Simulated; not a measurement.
# Simulated STM of Rh(111)-(√3×√3)R30°-Ag surface alloy, part 2 of 3

What would an STM show on Rh(111)-(√3×√3)R30°-Ag surface alloy at several biases?

Plane-wave DFT, PBE-D3(BJ), built-in PAW (the session's first sound run).

So far, work function, upper face (eV): step 2 (relaxation) 4.99.

## Step 3: Band densities for the images

This step: plane-wave DFT, PBE-D3(BJ), built-in PAW; Tersoff-Hamann images.

In the Tersoff-Hamann model the current follows the density of the states between the Fermi level and the bias, at the tip's place. That density is a faint tail, so the mesh is dense, empty bands are added and converged tightly, and narrow windows give the spectrum.

input.yaml

```yaml
crystal:
  lattice:
    - [4.6540305113, 0.0, 0.0]
    - [2.3270152556, 4.0305086528, 0.0]
    - [0.0, 0.0, 23.9297930688]
  atoms:
    - { symbol: Rh, position: [0.0, 0.0, 0.3552057461] }
    - { symbol: Rh, position: [0.3333333333, 0.3333333333, 0.3552057461] }
    - { symbol: Rh, position: [0.6666666667, 0.6666666667, 0.3552057461] }
    - { symbol: Rh, position: [1.7e-09, 0.6666666667, 0.446887735] }
    - { symbol: Rh, position: [0.3333333317, 1.7e-09, 0.446887735] }
    - { symbol: Rh, position: [0.6666666667, 0.3333333317, 0.446887735] }
    - { symbol: Rh, position: [-0.0037083504, 0.3370416837, 0.5370008978] }
    - { symbol: Rh, position: [0.3370416837, 0.6666666667, 0.5370008978] }
    - { symbol: Rh, position: [0.6666666667, -0.0037083504, 0.5370008978] }
    - { symbol: Rh, position: [0.0, 0.0, 0.6269028811] }
    - { symbol: Rh, position: [0.3333333333, 0.3333333333, 0.6269028811] }
    - { symbol: Ag, position: [0.6666666667, 0.6666666667, 0.646265248] }
kpoints:
  mp_grid: { grid: [18, 18, 1] }
hamiltonian:
  xc: pbe
  dispersion: d3bj
scf:
  occupations: { method: fermi_dirac, width: 0.05 }
  convergence: { dr2_threshold: 1.0e-09 }
  n_extra_bands: 25
efield:
  axis: 3
  dipole_correction: true
  ramp_position: 0.97
  ramp_width: 0.06
output:
  band_densities:
    - { e_range: [-0.3, 0] }
    - { e_range: [-1.0, 0] }
    - { e_range: [-2.0, 0] }
    - { e_range: [0, 0.3] }
    - { e_range: [0, 1.0] }
    - { e_range: [0, 2.0] }
    - { e_range: [-2.0, -1.8] }
    - { e_range: [-1.8, -1.6] }
    - { e_range: [-1.6, -1.4] }
    - { e_range: [-1.4, -1.2] }
    - { e_range: [-1.2, -1.0] }
    - { e_range: [-1.0, -0.8] }
    - { e_range: [-0.8, -0.6] }
    - { e_range: [-0.6, -0.4] }
    - { e_range: [-0.4, -0.2] }
    - { e_range: [-0.2, 0.0] }
    - { e_range: [0.0, 0.2] }
    - { e_range: [0.2, 0.4] }
    - { e_range: [0.4, 0.6] }
    - { e_range: [0.6, 0.8] }
    - { e_range: [0.8, 1.0] }
    - { e_range: [1.0, 1.2] }
    - { e_range: [1.2, 1.4] }
    - { e_range: [1.4, 1.6] }
    - { e_range: [1.6, 1.8] }
    - { e_range: [1.8, 2.0] }
  band_residual_tolerance: 0.0001
  dos: { projected: true, e_range: [-5, 4] }
  write_potential: true
  write_density: true
  volumetric_format: npy
```

Launch:

```
$ dft run input.yaml --threads 4 --pin off --max-ram 6144MiB --backend cpu --events-out ev --progress --plain --runs-dir out
```

Numbers of over 12 decimals in the logs are rounded to 6 here.

The log of the run:

```text
[...]
Crystal: 12 atoms, lattice volume = 448.878 Å³
Basis set: ecut = 420 eV, 8797 PW (Γ)
Bands: 128, of which v1, the nominal top of the filled ones, is band 103 counted from 1 (102 counted from 0)
Symmetry: 6 space group operations
[...]
k-points: 37 of 324 (time reversal used)
[...]
SCF iter   1: F=—  HF=-78023.361132 eV  |F-HF|=—  |Δ(HF+E_count)|=         —  Δρ=1.34e-2  dr2=1.04e1  ethr=1.77e-3  p=0.044 e·Å  D=1.79e-2 V/Å  ΔV_dip=-0.43 eV  dr2_dipole=4.07e0  V_vac-E_F(+/−)=4.65/5.08 eV  ⟨swp⟩=8.1  Hψ=21399  notcnv=0  defer=222
[...]
SCF iter  11: F=-78023.284523 eV  HF=-78023.284523 eV  |F-HF|=1.67e-9  |Δ(HF+E_count)|=   1.19e-8  Δρ=2.88e-7  dr2=7.30e-10  ethr=1.00e-12  p=0.018 e·Å  D=7.41e-3 V/Å  ΔV_dip=-0.18 eV  dr2_dipole=4.36e-11  V_vac-E_F(+/−)=4.99/5.17 eV  ⟨swp⟩=20.1  Hψ=19180  notcnv=0
SCF 1 converged in 11 iterations: F = -78023.284523 eV  dr2 = 7.30e-10
[...]
NSCF: frozen V_eff on 4 k-points
efield: sawtooth ramp at fractional position 0.9700 (kept from the solve that this one continues, or follows in the run), width 0.0600; the density the first Hamiltonian is built on has a dipole p = 0.018 e·Å; the dipole correction subtracts the counter field D = 7.41e-3 V/Å, which shifts the + side's vacuum level by -0.18 eV against the − side's; the planar-averaged density in the ramp window peaks in size at 2.4e-6 e/Å³
[...]
SCF converged after 11 iterations
Free energy (F): -78023.284523 eV
[...]
Internal energy: -78023.136136 eV  (E = F + TS)
E sigma→0 (E₀):  -78023.210330 eV
Entropy (-TS):   -0.148387 eV (-12.366 meV/atom)
Fermi energy:    5.023114 eV
Dipole field:    D = 0.007407 V/Å  (p = 0.018374 e·Å, saw-weighted, corrected)
Work function:   Φ+ = 4.9891 eV   Φ− = 5.1663 eV
[...]
--- Band table (eV; the first three rows and the last of 37) ---
  k-point 0: bands = [... 99 lower, 4.2983, 4.7248, 4.7248, 4.8913, 4.9657, 5.0283, 5.2387, 5.2387, ... 21 higher]
  k-point 1: bands = [... 99 lower, 4.3332, 4.5528, 4.7280, 4.8763, 4.9950, 5.0703, 5.2265, 5.2405, ... 21 higher]
  k-point 2: bands = [... 99 lower, 4.3687, 4.4570, 4.6732, 4.8145, 4.9210, 4.9889, 5.2280, 5.2633, ... 21 higher]
  k-point 36: bands = [... 99 lower, 4.7006, 4.8079, 4.8500, 4.8500, 4.9104, 4.9798, 5.0966, 5.0966, ... 21 higher]
--- Band densities, each state counted as filled ---
  window                                       electrons  max residual (eV)  cut levels
  e_range: [-0.3, 0]                            5.086420             5.0e-6           0
  e_range: [-1, 0]                             17.864198             5.0e-6           0
  e_range: [-2, 0]                             36.222222             5.0e-6           0
  e_range: [0, 0.3]                             6.592593             4.4e-5           0
  e_range: [0, 1]                              16.944444             4.8e-5           0
  e_range: [0, 2]                              20.388889             4.9e-5           0
  e_range: [-2, -1.8]                           4.172840             2.0e-6           0
  e_range: [-1.8, -1.6]                         3.456790             1.9e-6           0
  e_range: [-1.6, -1.4]                         4.222222             2.2e-6           0
  e_range: [-1.4, -1.2]                         2.919753             2.6e-6           0
  e_range: [-1.2, -1]                           3.586420             2.6e-6           0
  e_range: [-1, -0.8]                           3.537037             2.5e-6           0
  e_range: [-0.8, -0.6]                         4.043210             2.5e-6           0
  e_range: [-0.6, -0.4]                         3.209877             2.5e-6           0
  e_range: [-0.4, -0.2]                         3.456790             2.5e-6           0
  e_range: [-0.2, 0]                            3.617284             5.0e-6           0
  e_range: [0, 0.2]                             3.401235             3.6e-5           0
  e_range: [0.2, 0.4]                           5.765432             4.4e-5           0
  e_range: [0.4, 0.6]                           3.444444             4.8e-5           0
  e_range: [0.6, 0.8]                           3.308642             4.5e-5           0
  e_range: [0.8, 1]                             1.024691             4.8e-5           0
  e_range: [1, 1.2]                             0.685185             4.9e-5           0
  e_range: [1.2, 1.4]                           0.740741             3.6e-5           0
  e_range: [1.4, 1.6]                           0.611111             2.8e-5           0
  e_range: [1.6, 1.8]                           0.716049             3.4e-5           0
  e_range: [1.8, 2]                             0.691358             2.5e-5           0
```

Run time: 85 s. Hardware: 4 threads of Intel Xeon Platinum 8259CL at 2.50GHz (Skylake/Cascade Lake), shared host; peak memory 2.8 GiB; 5.3 min of CPU time.

The column dr2 measures how far the density is from self-consistency, as an energy; F and HF (Harris–Foulkes) agree once it is small.

This step gave:

```yaml
energy_at_zero_smearing: -78023.2103 eV
work_function_upper_face: 4.989 eV
work_function_lower_face: 5.166 eV
dipole_along_the_normal: 0.01837 e·Å
decay_constant_at_minus_0p3_v: 1.177 Å⁻¹
decay_constant_at_minus_1_v: 1.226 Å⁻¹
decay_constant_at_minus_2_v: 1.267 Å⁻¹
decay_constant_at_plus_0p3_v: 1.140 Å⁻¹
decay_constant_at_plus_1_v: 1.104 Å⁻¹
decay_constant_at_plus_2_v: 1.038 Å⁻¹
step_between_the_vacuum_levels: -0.1773 eV
```

Tip height over the top atom over a1 and a2. Constant current at the density 8.623e-06 e/Å^3, sample bias +0.3 V.

Ten even steps from '0' (3.995 Å) to '9' (4.010 Å):
```
9975311111000257
7765321222200135
4544211234322123
2222100234443211
1121000024554321
1122100023454421
1233321012444321
1245554211233221
0247876421122200
0146999742111100
0025799853111210
1013589753212332
4212357653222455
6422234442112577
9752112221002479
9974211110001469
```
Columns: a1 from 0 to 0.938; rows upwards: a2 from 0 to 0.938.

Tip height over the top atom over a1 and a2. Constant current at the density 3.092e-05 e/Å^3, sample bias +1 V.

Ten even steps from '0' (3.992 Å) to '9' (4.022 Å):
```
1111123444332111
1111123566543211
1000124577775421
1000123578987532
1000013478998753
2100002357999764
3100001346788764
3211001234677754
3211111123455543
2111111111233433
1000111110112222
1000011100001111
0000011100000111
1000001110000011
1100011221000011
1111112333211011
```
Columns: a1 from 0 to 0.938; rows upwards: a2 from 0 to 0.938.

Tip height over the top atom over a1 and a2. Constant current at the density 1.825e-03 e/Å^3, sample bias +2 V.

Ten even steps from '_' (2.46 Å) to '@' (2.60 Å):
```
::::::....::----====----::....::
..::......::--++******++--::....
..........::==++##%%%%##++==::..
..______..::--++##%%@@%%##++--::
..________..--++##%%@@@@%%##++--
::__________::--**%%@@@@@@%%**--
::..________..::==**%%%%%%%%**==
--::..........::--==**######**==
::::..::::::::..::::--++++++++--
::....::::::::::....::----==----
..____..::::::::..____..::::::::
..______..::::::..______........
..________..::::..________......
....________......________....::
::::..______..::::..______..::::
::::........::::--::::........::
```
Columns: a1 from 0 to 0.938; rows upwards: a2 from 0 to 0.938.

Tip height over the top atom over a1 and a2. Constant current at the density 1.094e-03 e/Å^3, sample bias -2 V.

Values in Å, 16 rows by 16 columns:
```
2.44 2.44 2.44 2.45 2.46 2.48 2.51 2.54 2.55 2.55 2.54 2.51 2.49 2.46 2.45 2.44
2.44 2.44 2.44 2.45 2.47 2.49 2.53 2.56 2.59 2.60 2.59 2.57 2.53 2.50 2.47 2.45
2.44 2.43 2.43 2.44 2.46 2.50 2.54 2.58 2.62 2.63 2.63 2.62 2.58 2.54 2.49 2.46
2.45 2.43 2.43 2.44 2.45 2.49 2.53 2.58 2.63 2.65 2.67 2.65 2.63 2.58 2.53 2.48
2.47 2.44 2.43 2.43 2.44 2.47 2.51 2.57 2.62 2.65 2.68 2.68 2.65 2.62 2.56 2.51
2.49 2.45 2.43 2.43 2.43 2.45 2.49 2.54 2.59 2.63 2.67 2.68 2.67 2.63 2.59 2.54
2.50 2.46 2.44 2.43 2.43 2.44 2.47 2.50 2.55 2.60 2.63 2.65 2.65 2.63 2.60 2.55
2.51 2.47 2.45 2.44 2.43 2.44 2.45 2.47 2.51 2.55 2.59 2.62 2.63 2.62 2.59 2.55
2.50 2.47 2.45 2.44 2.44 2.44 2.44 2.45 2.47 2.50 2.54 2.56 2.58 2.58 2.57 2.54
2.49 2.47 2.45 2.44 2.44 2.44 2.44 2.44 2.45 2.46 2.49 2.51 2.53 2.54 2.53 2.51
2.47 2.45 2.44 2.44 2.44 2.44 2.44 2.44 2.44 2.44 2.45 2.47 2.48 2.49 2.50 2.49
2.45 2.44 2.43 2.43 2.43 2.44 2.44 2.44 2.43 2.43 2.43 2.44 2.45 2.46 2.47 2.46
2.44 2.44 2.43 2.43 2.43 2.44 2.44 2.44 2.44 2.43 2.43 2.43 2.43 2.44 2.45 2.45
2.44 2.43 2.43 2.43 2.43 2.44 2.45 2.45 2.45 2.44 2.43 2.43 2.43 2.43 2.44 2.44
2.44 2.44 2.43 2.43 2.44 2.45 2.46 2.47 2.47 2.47 2.45 2.44 2.44 2.43 2.44 2.44
2.44 2.44 2.44 2.44 2.45 2.47 2.49 2.50 2.51 2.50 2.49 2.47 2.45 2.44 2.44 2.44
```
Columns: a1 from 0 to 0.938; rows upwards: a2 from 0 to 0.938.

Density over a1 and a2. Constant height 4 Å over the top atom, sample bias -1 V.

Ten even steps from '_' (1.78 × 1e-5 e/Å³) to '@' (1.96 × 1e-5 e/Å³):
```
________....::--======--::..____
________..::--==++****++--::..__
________..::--++########++--::..
________..::--++##%%@@%%##++--..
..________..--++##%%@@@@%%##==::
..________..::==**##@@@@@@##++--
::..________..::==**##%%%%##**==
::..________....::==++######**==
::....________....::--==++++++==
::....____________....::--------
....__________________....::::::
..________________________......
________________________________
______________....______________
____________..........__________
__________....::::::::....______
```
Columns: a1 from 0 to 0.938; rows upwards: a2 from 0 to 0.938.

The local density of states 4 A over the top atom by energy, zero at the Fermi level; values in e/(Å³ eV):

```csv
energy (eV),mean over the cell,over Ag (atom 12),over Rh (atom 10)
-1.90,6.5e-6,1.1e-5,4.3e-6
-1.70,3.8e-6,7.4e-6,2.0e-6
-1.50,9.4e-6,1.4e-5,7.5e-6
-1.30,8.5e-6,1.4e-5,6.3e-6
-1.10,9.2e-6,1.5e-5,6.9e-6
-0.90,1.2e-5,1.4e-5,1.1e-5
-0.70,2.1e-5,2.3e-5,2.1e-5
-0.50,1.8e-5,1.9e-5,1.8e-5
-0.30,1.9e-5,2.1e-5,1.8e-5
-0.10,2.1e-5,2.2e-5,2.2e-5
0.10,1.7e-5,1.6e-5,1.8e-5
0.30,4.1e-5,4.3e-5,4.1e-5
0.50,3.2e-5,3.3e-5,3.2e-5
0.70,2.3e-5,2.4e-5,2.3e-5
0.90,4.2e-5,4.7e-5,4.0e-5
1.10,2.8e-5,3.1e-5,2.8e-5
1.30,6.8e-5,7.6e-5,6.5e-5
1.50,3.1e-5,3.7e-5,2.9e-5
1.70,1.1e-4,1.2e-4,1.0e-4
1.90,5.2e-5,5.4e-5,5.2e-5
```

States from -1 to 0 eV. Planar mean of the window's density against height over the top atom:

```csv
height over the top atom (Å),planar mean of the window's density (e/Å³)
1.50,0.00646
1.75,0.00373
2.00,0.00212
2.25,0.00120
2.50,6.7e-4
2.75,3.7e-4
3.00,2.1e-4
3.25,1.1e-4
3.50,6.2e-5
3.75,3.4e-5
4.00,1.8e-5
4.25,9.8e-6
4.50,5.3e-6
4.75,2.8e-6
5.00,1.5e-6
5.25,8.2e-7
5.50,4.4e-7
5.75,2.4e-7
6.00,1.3e-7
6.25,6.9e-8
6.50,3.7e-8
6.75,2.0e-8
```

Projected DOS per atom over height of the atomic layer and energy from the Fermi level. Layers: Rh3 Rh3 Rh3 Rh2 Ag from below.

Ten even steps from '_' (0.12 states/eV) to '@' (6.63 states/eV), each cell a mean:
```
__________
__________
__________
__________
__________
__________
__________
..________
::::::::__
::::::--__
::....::__
--....--__
::......__
::..::--..
::....--..
--::::==..
::::::::..
::::::..::
....::..::
......__==
........@@
..::....++
```
Columns: height of the atomic layer (Å) from 8.5 to 15.5 (not evenly spaced); rows upwards: energy from the Fermi level (eV) from -4.97 to 3.92.

Band density in the ca plane at fractional y = 0.667, with atoms of Rh and Ag within 0.2 Å of it.

Ten steps, logarithmic in the rise over the least value, from '0' (0.00 Å⁻³) to '9' (0.35 Å⁻³), each cell a mean:
```
12222125889741111110111111100000000000000000
23455323567631112210012321100000000000000000
35787641234311111210025532100000000000000000
47999952011100111110146643100000000000000000
46889851011100122210136642100000000000000000
24567531122112455431024421100000000000000000
22333210121113687742111111100000000000000000
12221100111014688642111111100000000000000000
11121111222114788631111111100000000000000000
12222112555312566521111111100000000000000000
11222124787741233211111111100000000000000000
11111125799751011100111111100000000000000000
```
Columns run along c (16.0 Å, from fractional 0.30 to 0.97 of the cell), rows up along a (4.7 Å). Atoms in or near the plane, at fractional coordinates: Rh at (0.36, 0.67), Rh at (0.45, 0.00), Rh at (0.54, 0.34), Ag at (0.65, 0.67).

Band density in the ca plane at fractional y = 0.667, with atoms of Rh and Ag within 0.2 Å of it.

Ten steps, logarithmic in the rise over the least value, from '0' (0.0 Å⁻³) to '9' (1.1 Å⁻³), each cell a mean:
```
22222224789742122211111221100000000000000000
24555433467632222211112222100000000000000000
36887742234321222210135543210000000000000000
46899852011100112210256653210000000000000000
46889852112111222210146643210000000000000000
34667641122113555431123432110000000000000000
23334321122124887742111221100000000000000000
22222211111114799642112221100000000000000000
22222211222125889741122221100000000000000000
22322212454323567631121221100000000000000000
22222224787631233311222221100000000000000000
12221125798741111111222221100000000000000000
```
Columns run along c (16.0 Å, from fractional 0.30 to 0.97 of the cell), rows up along a (4.7 Å). Atoms in or near the plane, at fractional coordinates: Rh at (0.36, 0.67), Rh at (0.45, 0.00), Rh at (0.54, 0.34), Ag at (0.65, 0.67).

Band density in the ca plane at fractional y = 0.667, with atoms of Rh and Ag within 0.2 Å of it.

Values in Å⁻³, 7 rows by 16 columns, each cell a mean:
```
0.1 0.1 0.1 0.7 0.3 0.0 0.0 0.0 0.1 0.0 0.0 0.0 0.0 0.0 0.0 0.0
0.3 1.1 0.2 0.1 0.1 0.1 0.0 0.1 0.4 0.1 0.0 0.0 0.0 0.0 0.0 0.0
0.4 1.6 0.2 0.0 0.0 0.1 0.0 0.1 0.6 0.1 0.0 0.0 0.0 0.0 0.0 0.0
0.1 0.3 0.1 0.1 0.1 0.5 0.3 0.0 0.1 0.0 0.0 0.0 0.0 0.0 0.0 0.0
0.1 0.1 0.0 0.0 0.1 1.2 0.5 0.0 0.1 0.0 0.0 0.0 0.0 0.0 0.0 0.0
0.1 0.1 0.1 0.3 0.1 0.5 0.3 0.1 0.1 0.0 0.0 0.0 0.0 0.0 0.0 0.0
0.1 0.1 0.1 1.0 0.2 0.0 0.0 0.1 0.1 0.0 0.0 0.0 0.0 0.0 0.0 0.0
```
Columns run along c (16.0 Å, from fractional 0.30 to 0.97 of the cell), rows up along a (4.7 Å). Atoms in or near the plane, at fractional coordinates: Rh at (0.36, 0.67), Rh at (0.45, 0.00), Rh at (0.54, 0.34), Ag at (0.65, 0.67).

By hand: a state at energy E under a flat barrier decays with κ = 0.512 √(barrier in eV) Å⁻¹. For the window at +0.3 V the mean barrier is 4.99 − (+0.15) = 4.84 eV, so κ = 1.13 Å⁻¹ for states at the zone centre; the fit gives 1.14 Å⁻¹. The two agree.

Over the biases and setpoints the corrugation runs from 0.012 to 0.25 Å.

[end of part 2 of 3]

[Logs are printed without paths, hosts, clocks, repeated set-up lines and the standing remarks that a program may print on its own settings, such as how far it seeks lower states.]

[Hosts, paths, dates, database ids (printed as entryN), source tags and the programs' standing remarks are cut or masked in the printed files.]
